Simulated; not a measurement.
# Offsets and T(E) for GaN/AlN, part 4 of 5

Aim: the band alignment of GaN/AlN and what a thin layer of the second crystal passes. The lead is GaN zinc blende(001) and the layer set into it AlN zinc blende(001), on a common net of side 3.217 Å (+0.0 % and +3.4 % against typed lattice constants near PBE's). Layer spacings come from each crystal relaxed along the normal on that net, and the joins take bond lengths estimated from both crystals. The first steps treat the bulk crystals alone. PBEsol has lattice constants of its own, so the true strain differs. A measured valence offset exists (0.60 eV, GaN higher) and is compared at the end.

PBEsol DFT, plane waves, PAW files (the session's first sound run).

So far. Step 9 (T(E) of the stack, stack GaN 16 / AlN 10, barrier …): At the listed wavevectors the lead's channels close after +0.12 eV and open again at +1.80 eV (grid energies). At +2.00 eV, 0.2 eV over the upper of these grid energies, the mean transmission is 0.026, and at -0.08 eV it is 0.081. In the worse lead the potential repeats within 1.2 meV, which the program lets pass.

## Step 11: Side by side

Times are for 4 threads of Arm Neoverse V2, shared host. The series side by side:

| no. | barrier thickness (Å) | potential step in the lower lead (meV) | time | memory (GiB) |
| --- | --- | --- | --- | --- |
| 1 | 2.11 | 1.3 | 20 s | 0.97 |
| 2 | 4.19 | 1.5 | 18 s | 0.97 |
| 3 | 8.36 | 1.3 | 25 s | 1.2 |
| 4 | 10.44 | 1.2 | 39 s | 1.5 |
| 5 | 12.53 | 1.1 | 36 s | 1.4 |

The runs together. Table of transmission, mean over the listed wavevectors by energy, zero at the highest filled level on the SCF mesh:

| energy (eV) | 2.11 | 4.19 | 8.36 | 10.44 | 12.53 |
| --- | --- | --- | --- | --- | --- |
| -1.380 | 2.27 | 1.94 | 2.55 | 2.32 | 2.59 |
| -1.260 | 2.24 | 1.75 | 2.70 | 2.33 | 2.20 |
| -1.200 | 2.22 | 1.66 | 2.53 | 2.50 | 2.14 |
| -1.140 | 2.21 | 1.58 | 2.11 | 2.72 | 2.24 |
| -1.020 | 2.17 | 1.42 | 1.17 | 1.66 | 2.69 |
| -0.780 | 2.07 | 1.16 | 0.488 | 0.401 | 0.384 |
| -0.600 | 1.96 | 0.995 | 0.343 | 0.244 | 0.191 |
| -0.420 | 1.79 | 0.852 | 0.265 | 0.166 | 0.108 |
| -0.180 | 1.36 | 0.661 | 0.191 | 0.103 | 0.0555 |
| 0.000 | 0.649 | 0.435 | 0.125 | 0.0617 | 0.0303 |
| 0.180 | 0 | 0 | 0 | 0 | 0.00103 |
| 0.420 | 0 | 0 | 0 | 0 | 0 |
| 0.600 | 0 | 0 | 0 | 0 | 0 |
| 0.780 | 0 | 0 | 0 | 0 | 0 |
| 1.020 | 0 | 0 | 0 | 0 | 0 |
| 1.200 | 0 | 0 | 0 | 0 | 0 |
| 1.380 | 0 | 0 | 0 | 0 | 0 |
| 1.620 | 0 | 0 | 0 | 0 | 0 |
| 1.800 | 0.663 | 0.253 | 0.0220 | 0.00612 | 0.00209 |
| 1.980 | 0.789 | 0.431 | 0.0703 | 0.0242 | 0.0102 |
| 2.220 | 0.846 | 0.554 | 0.131 | 0.0493 | 0.0249 |
| 2.400 | 0.866 | 0.614 | 0.183 | 0.0678 | 0.0476 |
| 2.580 | 0.876 | 0.660 | 0.263 | 0.276 | 0.0466 |
| 2.640 | 0.878 | 0.674 | 0.765 | 0.179 | 0.0625 |
| 2.820 | 0.868 | 0.711 | 0.310 | 0.215 | 0.115 |
| 3.000 | 0.654 | 0.741 | 0.398 | 0.302 | 0.195 |
| 3.180 | 1.32 | 0.849 | 0.481 | 0.154 | 0.402 |
| 3.420 | 1.76 | 1.51 | 1.63 | 1.33 | 1.40 |
| 3.600 | 1.84 | 1.66 | 1.74 | 1.62 | 1.79 |

## Step 12: Aligning the bands

This step: Band offsets by the line-up of averaged potentials, PBEsol DFT, plane waves, PAW files.

The middles of both crystals in the thickest stack are taken as bulk-like. The averaged potential there ties each bulk run's band edges to one scale.

Contents of align.yaml:

```yaml
offset:
  left: { bulk: { run: GaN.run }, window: [6.094, 10.535], period: 2.2206 }
  right: { bulk: { run: AlN.run }, window: [21.399, 25.566], period: 2.0835 }
  interface: { run: b12.run, axis: 3 }
```

Started as:

```bash
dft align-bands align.yaml -- --threads 4 --pin off
```

Numbers of over 12 decimals in the logs are rounded to 6 here.

The program printed:

```text
valence offset -0.745 eV, conduction offset +0.472 eV (right less left)
  left: levels by pbesol on the potential of pbesol; from 6.09 to 10.54 Å its average varies by 0.0018 eV and climbs by -0.0018; the bulk's density to 0.00 %
  right: levels by pbesol on the potential of pbesol; from 21.40 to 25.57 Å its average varies by 0.0024 eV and climbs by -0.0022; the bulk's density to 0.00 %
  line-up +0.0398 eV
```

Run time: 0.07 s. Hardware: 4 threads of Arm Neoverse V2, shared host.

This step gave:

```yaml
valence_band_offset: -0.7450 eV
conduction_band_offset: 0.4723 eV
line_up_of_the_mean_potentials: 0.03982 eV
climb_of_the_potential_across_the_left_window: -0.001769 eV
climb_of_the_potential_across_the_right_window: -0.002247 eV
```

The valence offset is -0.74 eV. Inside the windows the averaged potential varies by 0.0024 eV at most, within the program's limit of 0.03 eV. By hand: the valence edge lies +4.327 eV from the mean potential in the first crystal and +3.542 eV in the second, and the means differ by +0.040 eV across the join, so the offset is (+3.542) − (+4.327) + (+0.040) = -0.745 eV.

## Step 13: The alignment as a diagram

This step: Band alignment, PBEsol DFT, plane waves, PAW files.

No new run: the edges on one scale.

Band alignment, in eV, zero at the valence edge of the left side:

|  | conduction bottom | valence top |
| --- | --- | --- |
| GaN (PBEsol) | 1.57 | 0.00 |
| AlN (PBEsol) | 2.04 | -0.74 |

## Step 14: Relaxation

This step: PBEsol DFT, plane waves, PAW files.

The stack is relaxed at a fixed cell, since the spacings at the joins were only estimated. The total length stays as laid. The atoms in the middle of the lead are held.

Contents of input.yaml:

```yaml
crystal:
  lattice:
    - [3.217, 0.0, 0.0]
    - [0.0, 3.217, 0.0]
    - [0.0, 0.0, 30.266266276]
  atoms:
    - { symbol: "N", position: [0.5, 0.0, 0.0] }
    - { symbol: Ga, position: [0.5, 0.5, 0.0366837664] }
    - { symbol: "N", position: [0.0, 0.5, 0.0733675328] }
    - { symbol: Ga, position: [0.0, 0.0, 0.1100512992] }
    - { symbol: "N", position: [0.5, 0.0, 0.1467350656] }
    - { symbol: Ga, position: [0.5, 0.5, 0.183418832] }
    - { symbol: "N", position: [0.0, 0.5, 0.2201025984] }
    - { symbol: Ga, position: [0.0, 0.0, 0.2567863648] }
    - { symbol: "N", position: [0.5, 0.0, 0.2934701312] }
    - { symbol: Ga, position: [0.5, 0.5, 0.3301538976] }
    - { symbol: "N", position: [0.0, 0.5, 0.366837664] }
    - { symbol: Ga, position: [0.0, 0.0, 0.4035214304] }
    - { symbol: "N", position: [0.5, 0.0, 0.4402051968] }
    - { symbol: Ga, position: [0.5, 0.5, 0.4768889632] }
    - { symbol: "N", position: [0.0, 0.5, 0.5135727296] }
    - { symbol: Ga, position: [0.0, 0.0, 0.550256496] }
    - { symbol: "N", position: [0.5, 0.0, 0.5861168775] }
    - { symbol: Al, position: [0.5, 0.5, 0.6205365901] }
    - { symbol: "N", position: [0.0, 0.5, 0.6549563027] }
    - { symbol: Al, position: [0.0, 0.0, 0.6893760153] }
    - { symbol: "N", position: [0.5, 0.0, 0.7237957279] }
    - { symbol: Al, position: [0.5, 0.5, 0.7582154405] }
    - { symbol: "N", position: [0.0, 0.5, 0.7926351532] }
    - { symbol: Al, position: [0.0, 0.0, 0.8270548658] }
    - { symbol: "N", position: [0.5, 0.0, 0.8614745784] }
    - { symbol: Al, position: [0.5, 0.5, 0.895894291] }
    - { symbol: "N", position: [0.0, 0.5, 0.9303140036] }
    - { symbol: Al, position: [0.0, 0.0, 0.9647337162] }
kpoints:
  mp_grid: { grid: [8, 8, 1] }
scf:
  occupations: { method: fixed }
  max_iter: 120
hamiltonian:
  xc: pbesol
relax:
  f_tol: 0.03
  max_steps: 40
  constraints: [{ sites: [2, 3, 4, 5, 6, 7, 8, 9, 10, 11, 12, 13] }]
output:
  forces: true
```

Started as:

```bash
dft run input.yaml --threads 4 --pin off --max-ram 10240MiB --backend cpu --events-out ev --progress --plain --runs-dir out
```

The program printed:

```text
[...]
Crystal: 28 atoms, lattice volume = 313.228 Å³
Basis set: ecut = 420 eV, 6117 PW (Γ), exchange–correlation on 48×48×432 points (8 copies of the dense FFT grid, shifted against one another)
Bands: 124, of which v1, the nominal top of the filled ones, is band 96 counted from 1 (95 counted from 0)
Symmetry: 4 space group operations
[...]
k-points: 25 of 64
[...]
SCF iter   1: F=—  HF=-38417.954745 eV  |F-HF|=—  |Δ(HF+E_count)|=         —  Δρ=1.14e-2  dr2=4.42e-1  ethr=1.77e-3  ⟨swp⟩=4.9  Hψ=10026  notcnv=0  defer=619
[...]
SCF iter   6: F=-38417.831073 eV  HF=-38417.831073 eV  |F-HF|=3.98e-7  |Δ(HF+E_count)|=   8.35e-6  Δρ=3.44e-5  dr2=2.63e-6  ethr=1.17e-8  ⟨swp⟩=4.0  Hψ=9392  notcnv=0
SCF 1 converged in 6 iterations: F = -38417.831073 eV  dr2 = 2.63e-6
[...]
relax step   1: F+E_penalty+E_count = -38417.83107342 eV  Δ(F+E_penalty+E_count) = +0.000e0 eV  max|allowed force component| = 5.236e-1 eV/Å  Δτ_max = 0.0000 Å  (6 SCF iters, dr2 threshold 2.25e-5 eV, accepted)
[...]
SCF iter   4: F=-38417.844597 eV  HF=-38417.844605 eV  |F-HF|=7.64e-6  |Δ(HF+E_count)|=   6.27e-5  Δρ=6.61e-5  dr2=1.56e-5  ethr=8.92e-9  ⟨swp⟩=2.9  Hψ=11560  notcnv=0
SCF 2 converged in 4 iterations: F = -38417.844597 eV  dr2 = 1.56e-5
relax step   2: F+E_penalty+E_count = -38417.84459736 eV  Δ(F+E_penalty+E_count) = -1.352e-2 eV  max|allowed force component| = 2.410e-1 eV/Å  Δτ_max = 0.0215 Å  (4 SCF iters, dr2 threshold 1.71e-5 eV, accepted)
SCF iter   1: F=—  HF=-38417.848378 eV  |F-HF|=—  |Δ(HF+E_count)|=         —  Δρ=9.92e-4  dr2=3.59e-3  ethr=1.65e-5  ⟨swp⟩=3.6  Hψ=6024  notcnv=0  defer=550
[...]
SCF iter   5: F=-38417.847901 eV  HF=-38417.847902 eV  |F-HF|=9.54e-7  |Δ(HF+E_count)|=   7.52e-7  Δρ=2.03e-5  dr2=1.17e-6  ethr=1.89e-9  ⟨swp⟩=4.0  Hψ=9705  notcnv=0
SCF 3 converged in 5 iterations: F = -38417.847901 eV  dr2 = 1.17e-6
relax step   3: F+E_penalty+E_count = -38417.84790100 eV  Δ(F+E_penalty+E_count) = -3.304e-3 eV  max|allowed force component| = 4.961e-3 eV/Å  Δτ_max = 0.0155 Å  (5 SCF iters, dr2 threshold 3.63e-6 eV, accepted)
[...]
SCF iter   3: F=-38417.847902 eV  HF=-38417.847902 eV  |F-HF|=3.12e-9  |Δ(HF+E_count)|=   4.22e-9  Δρ=4.35e-6  dr2=5.81e-8  ethr=5.21e-11  ⟨swp⟩=3.4  Hψ=8069  notcnv=0
SCF 4 converged in 3 iterations: F = -38417.847902 eV  dr2 = 5.81e-8
relax step   4: F+E_penalty+E_count = -38417.84790170 eV  Δ(F+E_penalty+E_count) = -6.947e-7 eV  max|allowed force component| = 4.960e-3 eV/Å  Δτ_max = 0.0000 Å  (3 SCF iters, accepted)
SCF converged after 3 iterations
Free energy (F): -38417.847902 eV
[...]
Internal energy: -38417.847902 eV  (E = F + TS)
E sigma→0 (E₀):  -38417.847902 eV
Fermi energy:    8.448701 eV
[...]
--- Forces (eV/Å), atoms counted from 1 ---
  atom   1  N     -0.00000000     0.00000000    -0.00496008
  atom   2  Ga     0.00000000     0.00000000     0.00008709
  atom   3  N     -0.00000000     0.00000000    -0.00049743
  atom   4  Ga    -0.00000000     0.00000000    -0.00351677
  atom   5  N     -0.00000000     0.00000000    -0.00220103
  atom   6  Ga     0.00000000     0.00000000     0.00064293
  atom   7  N     -0.00000000     0.00000000    -0.00037775
  atom   8  Ga     0.00000000     0.00000000     0.00022449
  atom   9  N     -0.00000000     0.00000000    -0.00002602
  atom  10  Ga    -0.00000000     0.00000000    -0.00022306
  atom  11  N      0.00000000     0.00000000     0.00031698
  atom  12  Ga    -0.00000000     0.00000000    -0.00061884
  atom  13  N      0.00000000     0.00000000     0.00201355
  atom  14  Ga    -0.00000000     0.00000000    -0.00330153
  atom  15  N     -0.00000000     0.00000000    -0.00041712
  atom  16  Ga     0.00000000     0.00000000     0.00033698
  atom  17  N      0.00000000     0.00000000     0.00441975
  atom  18  Al    -0.00000000     0.00000000    -0.00111956
  atom  19  N      0.00000000     0.00000000     0.00154179
  atom  20  Al    -0.00000000     0.00000000    -0.00009292
  atom  21  N      0.00000000     0.00000000     0.00032253
  atom  22  Al     0.00000000     0.00000000     0.00124829
  atom  23  N      0.00000000     0.00000000     0.00025237
  atom  24  Al     0.00000000     0.00000000     0.00132203
  atom  25  N     -0.00000000     0.00000000    -0.00006576
  atom  26  Al     0.00000000     0.00000000     0.00194156
  atom  27  N      0.00000000     0.00000000     0.00027969
  atom  28  Al     0.00000000     0.00000000     0.00259880
  max |Σ_I F_I| component: 1.31e-4 eV/Å
--- Relaxed structure (4 steps of the walk, 4 accepted, 0 SCFs on fresh bases) ---
  F+E_penalty+E_count = -38417.84790170 eV   max|allowed force component| = 4.960e-3 eV/Å
  atoms:
    - { symbol: N, position: [0.500000, 0.0, -0.000448305] }
    - { symbol: Ga, position: [0.500000, 0.500000, 0.036576] }
    - { symbol: N, position: [0.0, 0.500000, 0.073368] }
    - { symbol: Ga, position: [0.0, 0.0, 0.110051] }
    - { symbol: N, position: [0.500000, 0.0, 0.146735] }
    - { symbol: Ga, position: [0.500000, 0.500000, 0.183419] }
    - { symbol: N, position: [0.0, 0.500000, 0.220103] }
    - { symbol: Ga, position: [0.0, 0.0, 0.256786] }
    - { symbol: N, position: [0.500000, 0.0, 0.293470] }
    - { symbol: Ga, position: [0.500000, 0.500000, 0.3301538976] }
    - { symbol: N, position: [0.0, 0.500000, 0.366838] }
    - { symbol: Ga, position: [0.0, 0.0, 0.4035214304] }
    - { symbol: N, position: [0.500000, 0.0, 0.440205] }
    - { symbol: Ga, position: [0.500000, 0.500000, 0.476889] }
    - { symbol: N, position: [0, 0.500000, 0.513557] }
    - { symbol: Ga, position: [1.1641017063659787e-19, 0.0, 0.550331] }
    - { symbol: N, position: [0.500000, 0.0, 0.587338] }
    - { symbol: Al, position: [0.500000, 0.500000, 0.621372] }
    - { symbol: N, position: [1.1709935406937621e-18, 0.500000, 0.655704] }
    - { symbol: Al, position: [1.1809245801874194e-18, 0.0, 0.690130] }
    - { symbol: N, position: [0.500000, 0.0, 0.724556] }
    - { symbol: Al, position: [0.500000, 0.500000, 0.758982] }
    - { symbol: N, position: [1.2174482961275775e-18, 0.500000, 0.793412] }
    - { symbol: Al, position: [1.2358419987906605e-18, 0.0, 0.827844] }
    - { symbol: N, position: [0.500000, 0.0, 0.862276] }
    - { symbol: Al, position: [0.500000, 0.500000, 0.896710] }
    - { symbol: N, position: [1.306882091984839e-18, 0.500000, 0.931148] }
    - { symbol: Al, position: [1.1972336055922181e-18, 0.0, 0.965498] }
```

Run time: 57 s. Hardware: 4 threads; peak memory 1.4 GiB; 3.7 min of CPU time.

The steps of the relaxation:

| step | energy less that of the first step (eV) | largest force component (eV/Å) |
| --- | --- | --- |
| 1 | 0.0000 | 0.5236 |
| 2 | -0.0135 | 0.2410 |
| 3 | -0.0168 | 0.0050 |
| 4 | -0.0168 | 0.0050 |

Forces are held to the 4 operations that the run works with; a distortion that breaks them can't arise in this run.

The atoms that moved most (Å):

| atom | dx | dy | dz | length |
| --- | --- | --- | --- | --- |
| N17 | 0.000 | 0.000 | 0.037 | 0.037 |
| Al18 | 0.000 | 0.000 | 0.025 | 0.025 |
| N27 | 0.000 | 0.000 | 0.025 | 0.025 |
| Al26 | 0.000 | 0.000 | 0.025 | 0.025 |
| N25 | 0.000 | 0.000 | 0.024 | 0.024 |
| Al24 | 0.000 | 0.000 | 0.024 | 0.024 |
| N23 | 0.000 | 0.000 | 0.024 | 0.024 |
| Al22 | 0.000 | 0.000 | 0.023 | 0.023 |

Final coordinates:

```xyz
28
Lattice="3.2170 0.0000 0.0000 0.0000 3.2170 0.0000 0.0000 0.0000 30.2663" Properties=species:S:1:pos:R:3 pbc="T T T"
N     1.6085    0.0000   -0.0136
Ga    1.6085    1.6085    1.1070
N     0.0000    1.6085    2.2206
Ga    0.0000    0.0000    3.3308
N     1.6085    0.0000    4.4411
Ga    1.6085    1.6085    5.5514
N     0.0000    1.6085    6.6617
Ga    0.0000    0.0000    7.7720
N     1.6085    0.0000    8.8822
Ga    1.6085    1.6085    9.9925
N     0.0000    1.6085   11.1028
Ga    0.0000    0.0000   12.2131
N     1.6085    0.0000   13.3234
Ga    1.6085    1.6085   14.4336
N     0.0000    1.6085   15.5434
Ga    0.0000    0.0000   16.6565
N     1.6085    0.0000   17.7765
Al    1.6085    1.6085   18.8066
N     0.0000    1.6085   19.8457
Al    0.0000    0.0000   20.8877
N     1.6085    0.0000   21.9296
Al    1.6085    1.6085   22.9715
N     0.0000    1.6085   24.0136
Al    0.0000    0.0000   25.0557
N     1.6085    0.0000   26.0979
Al    1.6085    1.6085   27.1401
N     0.0000    1.6085   28.1824
Al    0.0000    0.0000   29.2220
```

Numbers from this step:

```yaml
free_energy: -38417.8479 eV
fermi_energy: 8.449 eV
```

The largest force component on a free atom ends at 0.0050 eV/Å.

## Step 15: T(E) with relaxed joins, stack GaN 16 / AlN 12, barrier thickness 12.53 Å

This step: PBEsol DFT, plane waves, PAW files; ballistic transmission by layer matching, the first crystal as both leads.

T(E) again on the relaxed positions.

Contents of input.yaml:

```yaml
crystal:
  lattice:
    - [3.217, 0.0, 0.0]
    - [0.0, 3.217, 0.0]
    - [0.0, 0.0, 30.266266276]
  atoms:
    - { symbol: "N", position: [0.5, 0.0, -0.0004483051] }
    - { symbol: Ga, position: [0.5, 0.5, 0.0365759183] }
    - { symbol: "N", position: [0.0, 0.5, 0.0733675328] }
    - { symbol: Ga, position: [0.0, 0.0, 0.1100512992] }
    - { symbol: "N", position: [0.5, 0.0, 0.1467350656] }
    - { symbol: Ga, position: [0.5, 0.5, 0.183418832] }
    - { symbol: "N", position: [0.0, 0.5, 0.2201025984] }
    - { symbol: Ga, position: [0.0, 0.0, 0.2567863648] }
    - { symbol: "N", position: [0.5, 0.0, 0.2934701312] }
    - { symbol: Ga, position: [0.5, 0.5, 0.3301538976] }
    - { symbol: "N", position: [0.0, 0.5, 0.366837664] }
    - { symbol: Ga, position: [0.0, 0.0, 0.4035214304] }
    - { symbol: "N", position: [0.5, 0.0, 0.4402051968] }
    - { symbol: Ga, position: [0.5, 0.5, 0.4768889632] }
    - { symbol: "N", position: [0.0, 0.5, 0.5135568734] }
    - { symbol: Ga, position: [0.0, 0.0, 0.5503307948] }
    - { symbol: "N", position: [0.5, 0.0, 0.5873375428] }
    - { symbol: Al, position: [0.5, 0.5, 0.6213718047] }
    - { symbol: "N", position: [0.0, 0.5, 0.6557036892] }
    - { symbol: Al, position: [0.0, 0.0, 0.6901297402] }
    - { symbol: "N", position: [0.5, 0.0, 0.7245562668] }
    - { symbol: Al, position: [0.5, 0.5, 0.7589816561] }
    - { symbol: "N", position: [0.0, 0.5, 0.7934121894] }
    - { symbol: Al, position: [0.0, 0.0, 0.8278436418] }
    - { symbol: "N", position: [0.5, 0.0, 0.8622758732] }
    - { symbol: Al, position: [0.5, 0.5, 0.8967102728] }
    - { symbol: "N", position: [0.0, 0.5, 0.9311481209] }
    - { symbol: Al, position: [0.0, 0.0, 0.9654978504] }
kpoints:
  mp_grid: { grid: [8, 8, 1] }
scf:
  occupations: { method: fixed }
  max_iter: 120
hamiltonian:
  xc: pbesol
output:
  eigenvalues: true
  dos: null
  transmission:
    leads: [[7, 9]]
    kpoints: [[0.0, 0.0]]
    e_range: [-1.5, 3.6]
    de: 0.06
  write_potential: true
  write_density: true
  volumetric_format: npy
checkpoint:
  write: relaxed.run
  compress: false
  write_wavefunctions: false
```

The program printed:

```text
[...]
Crystal: 28 atoms, lattice volume = 313.228 Å³
Basis set: ecut = 420 eV, 6117 PW (Γ)
Bands: 124, of which v1, the nominal top of the filled ones, is band 96 counted from 1 (95 counted from 0)
Symmetry: 4 space group operations
[...]
k-points: 25 of 64
[...]
SCF iter   1: F=—  HF=-38417.969294 eV  |F-HF|=—  |Δ(HF+E_count)|=         —  Δρ=1.14e-2  dr2=4.29e-1  ethr=1.77e-3  ⟨swp⟩=4.9  Hψ=10193  notcnv=0  defer=618
[...]
SCF iter   8: F=-38417.847736 eV  HF=-38417.847736 eV  |F-HF|=4.58e-10  |Δ(HF+E_count)|=   3.29e-8  Δρ=2.23e-6  dr2=1.13e-8  ethr=5.21e-11  ⟨swp⟩=13.9  Hψ=14861  notcnv=0
SCF 1 converged in 8 iterations: F = -38417.847736 eV  dr2 = 1.13e-8
[...]
transmission: 7 of 39 steps passed
transmission: 11 of 39 steps passed
[...]
transmission: 39 of 39 steps passed
SCF converged after 8 iterations
Free energy (F): -38417.847736 eV
[...]
Internal energy: -38417.847736 eV  (E = F + TS)
E sigma→0 (E₀):  -38417.847736 eV
Fermi energy:    8.448710 eV
[...]
--- Band table (eV; the first three rows and the last of 25) ---
  k-point 0: bands = [... 92 lower, 8.1971, 8.4250, 8.4251, 8.4487, 10.4669, 11.0904, 11.1796, 11.6492, ... 24 higher]
  k-point 1: bands = [... 92 lower, 8.1689, 8.2838, 8.3593, 8.3793, 11.2258, 11.6001, 11.6524, 12.1104, ... 24 higher]
  k-point 2: bands = [... 92 lower, 7.9983, 8.0007, 8.0592, 8.2189, 12.3795, 12.4710, 12.6459, 12.7338, ... 24 higher]
  k-point 24: bands = [... 92 lower, 6.1742, 6.1904, 6.1904, 6.2142, 11.3974, 11.4408, 12.0433, 12.0582, ... 24 higher]
--- Transmission ---
  basis      : 89 plane waves across, 39 finite elements along
  points     : 1, as listed
[...]
crystal 0  : N1Ga1, at the sites [7, 9], period 2.2206 Å, over 17.76 Å; its Hamiltonian steps by up to 0.4 meV
[...]
channels       : 0.000000e0 a spin
[...]
slowest decay  : 0.1219 /Å at (0.0000, 0.0000)
  junction   : crystal 0 to crystal 0, 10.03 to 38.08 Å
    transmission   : 0.000000e0 a spin
[...]
```

It took 33 s on 4 threads; peak memory 1.4 GiB.

This step gave:

- free energy: -38417.8477 eV
- gap on the k-mesh: 2.018 eV
- potential step in the lower lead: 0.4 meV

One spin. Table of transmission, mean over the listed wavevectors by energy, zero at the highest filled level on the SCF mesh:

| energy (eV) | transmission, mean over the listed wavevectors |
| --- | --- |
| -1.50 | 2.40 |
| -1.38 | 2.70 |
| -1.32 | 2.80 |
| -1.20 | 2.57 |
| -1.08 | 2.29 |
| -0.96 | 2.48 |
| -0.90 | 2.83 |
| -0.84 | 2.33 |
| -0.66 | 0.505 |
| -0.54 | 0.304 |
| -0.42 | 0.199 |
| -0.24 | 0.113 |
| -0.12 | 0.0775 |
| 0.00 | 0.0482 |
| 0.18 | 0 |
| 0.30 | 0 |
| 0.42 | 0 |
| 0.54 | 0 |
| 0.72 | 0 |
| 0.84 | 0 |
| 0.96 | 0 |
| 1.14 | 0 |
| 1.26 | 0 |
| 1.38 | 0 |
| 1.56 | 0 |
| 1.68 | 0 |
| 1.80 | 0.00220 |
| 1.92 | 0.00590 |
| 2.10 | 0.0119 |
| 2.22 | 0.0169 |
| 2.34 | 0.0233 |
| 2.52 | 0.0408 |
| 2.64 | 0.834 |
| 2.76 | 0.0428 |
| 2.94 | 0.0796 |
| 3.06 | 0.104 |
| 3.18 | 0.376 |
| 3.30 | 0.871 |
| 3.48 | 1.40 |
| 3.60 | 1.65 |

At the listed wavevectors the lead's channels close after +0.12 eV and open again at +1.74 eV (grid energies). At +1.94 eV, 0.2 eV over the upper of these grid energies, the mean transmission is 0.0065, and at -0.08 eV it is 0.068. In the worse lead the potential repeats within 0.4 meV, which the program lets pass.

(Part 4 of 5 ends here.)

[Logs are printed without paths, hosts, clocks, repeated set-up lines and the standing remarks that a program may print on its own settings, such as how far it seeks lower states.]

[Hosts, paths, dates, database ids (printed as entryN), source tags and the programs' standing remarks are cut or masked in the printed files.]
